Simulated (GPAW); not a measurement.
Two runs on TiSe2 (2H monolayer).

The cell holds 3 atoms: 1 Ti and 2 Se. Its edges and angles: a = 3.392 Å, b = 3.392 Å, c = 14.600 Å, α = 90.0°, β = 90.0°, γ = 120.0°. Vacuum lies along c.

```xyz
3
Lattice="3.3924 0.0000 0.0000 -1.6962 2.9379 0.0000 0.0000 0.0000 14.6000" Properties=species:S:1:pos:R:3
Ti    0.0000    1.9586    7.3000
Se    1.6962    0.9793    8.9032
Se    1.6962    0.9793    5.6968
```

The structure was relaxed with LDA. The runs that relaxed it are not among those shown.

The first (GPAW, one-shot HSE06 on LDA, PAW, 12×12×1 mesh, static) moved the gap on the mesh from 0.36 eV to 1.27 eV.

What gap does the second give (GPAW, G0W0 on LDA, extrapolated in the cutoff, PAW, 12×12×1 mesh, screening to 80 eV, full frequency, Hilbert transform)?

1.01 eV, that is −0.26 eV from the first. The hybrid holds a fixed share of exchange, while G0W0 computes the screening of this system.

These stock PAW sets were not made for GW; the filled d or f shell of Se lies in the frozen core, which bears on start and correction.

In the G0W0, extrapolated in the cutoff run levels were corrected at 3 k points alone, so a gap called «on the mesh» is the least over those, and an edge elsewhere would be missed.

Wall times in the study that this comes from, which may hold more runs than are used here (GPAW, TiSe2, 3 atoms, k-mesh 12×12×1, cutoff 450 eV), all on 8 MPI ranks of Arm Neoverse V1, shared host:

| run | level | bands | screening cutoff | frequencies | wall time |
| --- | --- | --- | --- | --- | --- |
| SCF | LDA | – | – | – | 7.8 s |
| states at fixed density | LDA | 246 | – | – | 1.7 min |
| hybrid levels | HSE06 on LDA | – | – | – | 5.1 s |
| G0W0 | LDA | – | 80 eV | full frequency | 13 min |

Each time is that of one step. Some steps read the files of earlier runs, which need not all be listed here.

[Paths, hosts, dates, memory and timing lines, banners, echoed tables and standing remarks are left out of the program output.]

[Logs are printed without paths, hosts, clocks, repeated set-up lines and the standing remarks that a program may print on its own settings, such as how far it seeks lower states.]

[Runs of the session that timed out or met a known fault of the program may be left out.]

[Hosts, paths, dates, database ids (printed as entryN), source tags and the programs' standing remarks are cut or masked in the printed files.]
